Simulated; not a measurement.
**Quasiparticle gap of WS2 (layered bulk) (P6_3/mmc)**

Wanted: the gap of WS2 (layered bulk) (P6_3/mmc) with a many-body correction, and the time that it takes.

Method: PBEsol, then G0W0 on it, plane waves, PAW.

## 1. Starting point

The structure is hexagonal, space group P6_3/mmc (No. 194). Conventional cell: a = 3.115 Å, b = 3.115 Å, c = 11.777 Å, α = 90.00°, β = 90.00°, γ = 120.00°. Nearest to W lie 6 S at 2.39 Å. Nearest to S lie 3 W at 2.39 Å. Farther neighbours and most contacts between anions are not listed.

The structure was relaxed with PBEsol-D3(BJ). The runs that relaxed it are not among those shown. Spin-orbit coupling is left out unless a step names it.

The logs state that the PAW files were generated under PBE.

## 2. Bands along the symmetry lines

Levels along a band path and on the mesh show where this functional puts the band edges.

This step: DFT, PBEsol, plane waves, PAW; PAW set soft_1.

Contents of input.yaml:

```yaml
crystal:
  lattice:
    - [3.1149875803, 0.0, 0.0]
    - [-1.5574937902, 2.697658377, 0.0]
    - [0.0, 0.0, 11.7767699793]
  atoms:
    - { symbol: W, position: [0.3333333333, 0.6666666667, 0.25] }
    - { symbol: S, position: [0.6666666667, 0.3333333333, 0.3835053407] }
    - { symbol: S, position: [0.6666666667, 0.3333333333, 0.1164946593] }
    - { symbol: W, position: [0.6666666667, 0.3333333333, 0.75] }
    - { symbol: S, position: [0.3333333333, 0.6666666667, 0.8835053407] }
    - { symbol: S, position: [0.3333333333, 0.6666666667, 0.6164946593] }
kpoints:
  mp_grid: { grid: [12, 12, 2] }
  band_path:
    path:
      - [[0.0, 0.0, 0.0], [0.5, 0.0, 0.0], [0.33333333, 0.33333333, 0.0], [0.0, 0.0, 0.0], [0.0, 0.0, 0.5], [0.5, 0.0, 0.5], [0.33333333, 0.33333333, 0.5], [0.0, 0.0, 0.5]]
      - [[0.5, 0.0, 0.5], [0.5, 0.0, 0.0]]
      - [[0.33333333, 0.33333333, 0.5], [0.33333333, 0.33333333, 0.0]]
    npoints: 10
hamiltonian:
  xc: pbesol
  pseudopotentials: { kind: paw, paw: { folder: soft_1 }, xc_functional: pbe }
scf:
  occupations: { method: fermi_dirac, width: 0.02 }
  n_extra_bands: 6
output:
  eigenvalues: true
  write_density: true
  write_potential: true
  elf: true
  volumetric_format: npy
```

The run is started by

```console
$ dft run input.yaml --threads 3 --pin off --max-ram 92160MiB --backend cuda --events-out ev --progress --plain --runs-dir out --devices 1 --max-vram 13GiB
```

Numbers of over 12 decimals in the logs are rounded to 6 here.

Output:

```text
scf.n_extra_bands = 6 over 26 filled bands (N_el = 52.0): the run solves 32 bands
GPUs: using 1 of 1 available (devices: 1).
Engine: dft, x86_64-unknown-linux-gnu
Pseudopotentials: kind: paw
Pseudopotential: W, paw, valence charge 14, recommended cutoff 420 eV (normal), soft_1/W.paw
Pseudopotential: S, paw, valence charge 6, recommended cutoff 420 eV (normal), soft_1/S.paw
Functional definition: PBEsol
  exchange = pbesol_x
  correlation = pbesol_c
device memory: the entry about to start is reckoned to put 2.5 GiB on a device that reports 49.3 GiB free (of which the cap on the GPU budget leaves the run 13.0 GiB)
GPU FFT provider: cuFFT
GPU libraries: cuBLAS 13.8.2, cuFFT 12.4.0, cuSOLVER 12.3.4
Crystal: 6 atoms, lattice volume = 98.962 Å³
Basis set: ecut = 420 eV, 1923 PW (Γ)
Bands: 32, of which v1, the nominal top of the filled ones, is band 26 counted from 1 (25 counted from 0)
Symmetry: 24 space group operations
Space group: P63/mmc (ITA 194), of the structure as read, at distance tolerance 4.6e-5 Å
k-points: 38 of 288
Non-local potential: W, projectors of the file, l = 0: 3, l = 1: 2, l = 2: 2, l = 3: 1
Non-local potential: S, projectors of the file, l = 0: 2, l = 1: 2, l = 2: 1
PAW form: soft (Blöchl's): semilocal exchange-correlation on the pseudo side does not see the compensation charge
PAW frozen core: W, regenerated for the run's functional, and the local potential with it (the file was generated under x = pbe(κ = 0.804, μ = 0.219515), c = pbe(β = 0.066725))
PAW frozen core: S, regenerated for the run's functional, and the local potential with it (the file was generated under x = pbe(κ = 0.804, μ = 0.219515), c = pbe(β = 0.066725))
PAW one-centre angular grid: W, 590 points (default); XC on 64 Gauss nodes
PAW one-centre angular grid: S, 110 points (default); XC on 64 Gauss nodes
Initial density: superposition of atomic densities (chi_scale 0.1, normalization cell, long waves kept (reshape's long-wave potential 0.02 eV rms))
Initial wavefunctions: pseudopotential atomic-orbital guess
GPU buffer pool allocated for 46080 grid points (all kernels)
GPU transforms: local potential and band sums: pruned to the plane-wave sphere, on 24×24×80
Functional: x = pbesol(κ = 0.804, μ = 0.123457), c = pbesol(β = 0.046)
SCF iter   1: F=—  HF=-24061.087633 eV  |F-HF|=—  |Δ(HF+E_count)|=         —  Δρ=4.26e-2  dr2=3.56e0  ethr=3.10e-3  ⟨swp⟩=9.6  Hψ=7146  notcnv=0
preconditioner: auto → Resta (q_TF=auto, 2.451 Å⁻¹)  ε∞=7.6  [insulator: Δε(μ)=0.603 eV  Ē_g=8.707 eV  σ=0.020 eV  W_gap=1.00  n_scr=26 (ndim 8)  ℏωp=22.4 eV  f_vac=0.000  D(μ)=0.00/eV (n_scr^D=0)  ε∞_Penn≈7.6]
SCF iter   2: F=—  HF=-24060.362210 eV  |F-HF|=—  |Δ(HF+E_count)|=   7.25e-1  Δρ=2.47e-2  dr2=9.86e-1  ethr=3.10e-3  ⟨swp⟩=3.1  Hψ=2140  notcnv=0
SCF iter   3: F=—  HF=-24060.097966 eV  |F-HF|=—  |Δ(HF+E_count)|=   2.64e-1  Δρ=6.05e-3  dr2=6.61e-2  ethr=1.90e-3  ⟨swp⟩=2.9  Hψ=2153  notcnv=0
SCF iter   4: F=—  HF=-24060.088401 eV  |F-HF|=—  |Δ(HF+E_count)|=   9.57e-3  Δρ=2.68e-3  dr2=8.00e-3  ethr=1.27e-4  ⟨swp⟩=3.2  Hψ=2335  notcnv=0  defer=19
SCF iter   5: F=—  HF=-24060.088733 eV  |F-HF|=—  |Δ(HF+E_count)|=   3.32e-4  Δρ=5.72e-4  dr2=1.11e-3  ethr=1.54e-5  ⟨swp⟩=2.2  Hψ=2008  notcnv=0  defer=19
SCF iter   6: F=—  HF=-24060.088765 eV  |F-HF|=—  |Δ(HF+E_count)|=   3.15e-5  Δρ=1.88e-4  dr2=4.24e-5  ethr=2.13e-6  ⟨swp⟩=2.0  Hψ=1734  notcnv=0  defer=19
SCF iter   7: F=—  HF=-24060.088920 eV  |F-HF|=—  |Δ(HF+E_count)|=   1.56e-4  Δρ=4.38e-5  dr2=2.30e-6  ethr=8.16e-8  ⟨swp⟩=2.0  Hψ=1852  notcnv=0  defer=19
SCF iter   8: F=-24060.088923 eV  HF=-24060.088922 eV  |F-HF|=4.21e-8  |Δ(HF+E_count)|=   2.09e-6  Δρ=5.81e-6  dr2=3.50e-8  ethr=1.92e-10  ⟨swp⟩=5.8  Hψ=5504  notcnv=0
SCF 1 converged in 8 iterations: F = -24060.088923 eV  dr2 = 3.50e-8
  greatest PAW one-centre occupation: 0.999 electrons in one spin orbital (limit 2), on the W atom at site 3 (counted from 0), in its partial waves of l = 0
device memory: the entry about to start is reckoned to put 1.7 GiB on a device that reports 48.6 GiB free (of which the cap on the GPU budget leaves the run 13.0 GiB)
NSCF: frozen V_eff on 93 k-points
SCF converged after 8 iterations
Free energy (F): -24060.088923 eV
Harris-Foulkes:  -24060.088922 eV  (|F-HF|=4.21e-8)
Internal energy: -24060.088923 eV  (E = F + TS)
E sigma→0 (E₀):  -24060.088923 eV
Fermi energy:    13.291425 eV
--- Per-component energies (eV) ---
  E_band       = -317.849736
  E_kinetic    = 1274.565357
  E_local      = -3030.853512  (includes V_loc(G=0)·N_el)
  E_nonlocal   = 94.007044
  E_hartree    = 1254.875592
  E_xc         = -887.800445
  E_vxc        = -797.859307  (∫ρ·V_xc dr)
  E_paw        = -19271.705682  (= ΣΔE_a)
  E_vpaw       = -367.460100  (= ΣTr[D̂ρ^β])
  E_aug_tail   = 0.000308  (compensation charges beyond the density's cutoff)
  E_ewald      = -3493.869098
  E_core_change = 0.691513  (= ΣΔE_core)
  E_smearing   = -0.000000  (= −TS)
  E_closure    = -0.000000  (closes the sum)
  Σ components = -24060.088923   (vs F -24060.088923, Δ=0.00e0)
--- Band table (eV; the first three rows and the last of 38) ---
  k-point 0: bands = [... 22 lower, 10.6946, 11.3822, 11.7139, 12.9788, 15.1831, 15.1831, 15.2008, 15.2008, ... 2 higher]
  k-point 1: bands = [... 22 lower, 10.6437, 10.6437, 12.6680, 12.6680, 15.1732, 15.1732, 15.1732, 15.1732, ... 2 higher]
  k-point 2: bands = [... 22 lower, 10.6763, 11.4146, 11.7946, 12.6787, 15.0501, 15.0977, 15.1030, 15.1701, ... 2 higher]
  k-point 37: bands = [... 22 lower, 9.6195, 9.6195, 12.1126, 12.1126, 14.2429, 14.2429, 15.2483, 15.2483, ... 2 higher]
```

Elapsed: 7.8 s, on 1 × NVIDIA H100 80GB HBM3 (shared by 6 runs) with 3 threads of AMD EPYC 7R13 (Zen 3), shared host; peak memory 0.91 GiB.

In the SCF lines HF is the Harris–Foulkes energy and dr2 the Hartree energy of the density residual, in eV; the loop may stop once dr2 is under the threshold and the program's other checks hold. Hψ counts applications of the Hamiltonian.

This step gave:

```yaml
filled_bands: 26
gap: 0.6610 eV
valence_top_at: Γ
conduction_bottom_at: k = (0.167, 0.167, 0.000)
least_direct_gap: 1.922 eV
```

Over mesh and path the gap is 0.661 eV, from k = Γ to k = (0.167, 0.167, 0.000). The least direct gap found is 1.922 eV, at k = (0.333, 0.333, 0.000).

The electronic bands at the labelled points (eV, zero at the top of the highest nominally filled band):

```tsv
point	band 23	band 24	band 25	band 26	band 27	band 28	band 29	band 30
Γ	-2.28	-1.60	-1.26	0.00	2.20	2.20	2.22	2.22
halfway	-2.65	-1.94	-1.93	-1.72	1.15	1.66	2.05	2.28
M	-2.15	-2.01	-1.78	-1.71	2.30	2.38	2.42	2.92
halfway	-3.27	-2.68	-1.50	-1.08	1.89	2.05	2.24	2.78
K	-3.00	-3.00	-1.01	-0.66	1.26	1.26	1.51	3.17
halfway	-2.21	-2.01	-1.75	-1.71	0.66	1.80	1.94	2.01
Γ	-2.28	-1.60	-1.26	0.00	2.20	2.20	2.22	2.22
halfway	-2.30	-2.28	-0.75	-0.07	2.19	2.19	2.21	2.21
A	-2.34	-2.34	-0.31	-0.31	2.19	2.19	2.19	2.19
halfway	-2.58	-2.58	-1.75	-1.75	1.66	1.66	1.83	1.83
L	-1.96	-1.96	-1.83	-1.83	2.33	2.33	2.73	2.73
halfway	-3.13	-3.13	-1.26	-1.26	1.97	1.97	2.64	2.64
H	-3.36	-3.36	-0.87	-0.87	1.26	1.26	2.27	2.27
halfway	-2.22	-2.22	-1.72	-1.72	1.17	1.17	2.15	2.15
A	-2.34	-2.34	-0.31	-0.31	2.19	2.19	2.19	2.19
jump to L	-1.96	-1.96	-1.83	-1.83	2.33	2.33	2.73	2.73
halfway	-2.10	-1.94	-1.83	-1.75	2.31	2.36	2.52	2.89
M	-2.15	-2.01	-1.78	-1.71	2.30	2.38	2.42	2.92
jump to H	-3.36	-3.36	-0.87	-0.87	1.26	1.26	2.27	2.27
halfway	-3.14	-3.14	-0.97	-0.73	1.26	1.26	1.72	2.93
K	-3.00	-3.00	-1.01	-0.66	1.26	1.26	1.51	3.17
```

Electrostatic potential energy in the ac plane at fractional y = 0.333, with atoms of S and W within 0.2 Å of it. With pseudopotentials it is smooth inside the atoms' cores, unlike the true potential.

Ten even steps from '0' (-32 eV) to '9' (17 eV), each cell a mean:
```
9999999999999999
9888889999999999
8777788999999999
8887888887777788
8888887531111246
6888874100000003
7889875200000014
8888887654334567
8877788888888888
8877788999999999
9999999999999999
9999999999999999
9999999998888899
9999998642111368
8999987300221026
8888887531001257
8777778877667788
6544567888999887
7655567888888887
8888888764434578
8999987410110036
8999987410110036
9999999865444678
9999999999999999
```
Columns run along a (3.1 Å; values clipped at the 3rd and 97th percentile), rows up along c (11.8 Å). Atoms in or near the plane, at fractional coordinates: S at (0.67, 0.38), S at (0.67, 0.12), W at (0.67, 0.75).

ELF in the ac plane at fractional y = 0.333, with atoms of S and W within 0.2 Å of it. It is the smooth field of the valence electrons, not physical close to the nuclei.

Values, 24 rows by 16 columns, each cell a mean:
```
0.24 0.36 0.44 0.46 0.40 0.29 0.18 0.10 0.06 0.06 0.06 0.06 0.06 0.06 0.07 0.13
0.61 0.71 0.75 0.76 0.72 0.64 0.50 0.32 0.18 0.09 0.06 0.06 0.07 0.13 0.25 0.44
0.71 0.75 0.76 0.76 0.75 0.72 0.64 0.50 0.34 0.23 0.18 0.17 0.20 0.28 0.44 0.60
0.63 0.69 0.71 0.71 0.69 0.65 0.54 0.40 0.29 0.25 0.25 0.25 0.24 0.25 0.34 0.49
0.29 0.41 0.49 0.50 0.44 0.33 0.26 0.31 0.45 0.57 0.62 0.63 0.59 0.50 0.35 0.25
0.22 0.24 0.33 0.35 0.27 0.21 0.34 0.58 0.69 0.55 0.30 0.25 0.47 0.68 0.65 0.42
0.22 0.27 0.37 0.38 0.31 0.22 0.28 0.49 0.65 0.63 0.51 0.48 0.60 0.66 0.56 0.34
0.43 0.54 0.60 0.60 0.56 0.47 0.35 0.28 0.31 0.40 0.47 0.48 0.43 0.33 0.27 0.30
0.69 0.73 0.74 0.74 0.73 0.70 0.62 0.48 0.34 0.25 0.22 0.21 0.22 0.29 0.42 0.58
0.69 0.75 0.77 0.77 0.75 0.71 0.60 0.45 0.29 0.18 0.13 0.12 0.14 0.22 0.38 0.56
0.50 0.63 0.70 0.70 0.65 0.54 0.38 0.22 0.11 0.06 0.04 0.04 0.05 0.08 0.16 0.32
0.10 0.16 0.22 0.23 0.19 0.13 0.09 0.10 0.15 0.21 0.25 0.26 0.23 0.17 0.11 0.08
0.23 0.09 0.04 0.04 0.07 0.17 0.38 0.59 0.74 0.83 0.87 0.87 0.85 0.78 0.65 0.45
0.62 0.31 0.11 0.09 0.22 0.52 0.76 0.86 0.86 0.80 0.73 0.72 0.78 0.85 0.87 0.81
0.71 0.44 0.21 0.17 0.35 0.64 0.80 0.81 0.63 0.24 0.05 0.04 0.13 0.51 0.79 0.82
0.62 0.38 0.20 0.18 0.31 0.54 0.74 0.81 0.75 0.54 0.34 0.31 0.46 0.70 0.81 0.77
0.30 0.20 0.17 0.17 0.19 0.27 0.40 0.53 0.61 0.63 0.61 0.61 0.62 0.63 0.57 0.45
0.22 0.30 0.36 0.38 0.34 0.27 0.22 0.22 0.24 0.25 0.25 0.26 0.26 0.25 0.22 0.20
0.22 0.24 0.28 0.29 0.27 0.24 0.25 0.30 0.36 0.39 0.39 0.39 0.39 0.38 0.32 0.25
0.43 0.24 0.16 0.15 0.21 0.36 0.56 0.69 0.74 0.70 0.63 0.61 0.67 0.73 0.72 0.62
0.69 0.44 0.23 0.20 0.36 0.62 0.79 0.82 0.67 0.33 0.12 0.09 0.22 0.57 0.80 0.81
0.70 0.41 0.17 0.14 0.31 0.61 0.80 0.83 0.71 0.43 0.25 0.22 0.35 0.63 0.82 0.82
0.48 0.20 0.07 0.06 0.14 0.39 0.66 0.82 0.89 0.91 0.92 0.92 0.91 0.90 0.85 0.73
0.11 0.06 0.05 0.05 0.06 0.09 0.19 0.34 0.50 0.62 0.69 0.71 0.66 0.55 0.39 0.23
```
Columns run along a (3.1 Å), rows up along c (11.8 Å). Atoms in or near the plane, at fractional coordinates: S at (0.67, 0.38), S at (0.67, 0.12), W at (0.67, 0.75).

(Continued in part 2 of 2.)

[Paths, hosts, dates, memory and timing lines, banners, echoed tables and standing remarks are left out of the program output.]

[Logs are printed without paths, hosts, clocks, repeated set-up lines and the standing remarks that a program may print on its own settings, such as how far it seeks lower states.]

[Runs of the session that timed out or met a known fault of the program may be left out.]

[Cells called generated may have been cut or substituted from an entry of the Crystallography Open Database or the Materials Project.]

[Hosts, paths, dates, database ids (printed as entryN), source tags and the programs' standing remarks are cut or masked in the printed files.]

[Where an RPA ε∞ is given, it is that of the G0W0 mesh and is not shown converged in it. Names of k-points follow the symmetry that the program found, which can be lower than the space group named. Band edges on a path are those of the sampled points; other points can move an edge, and change direct to indirect where valleys lie close.]

[Hybrid gaps are those of their k-mesh and are not shown converged in it.]
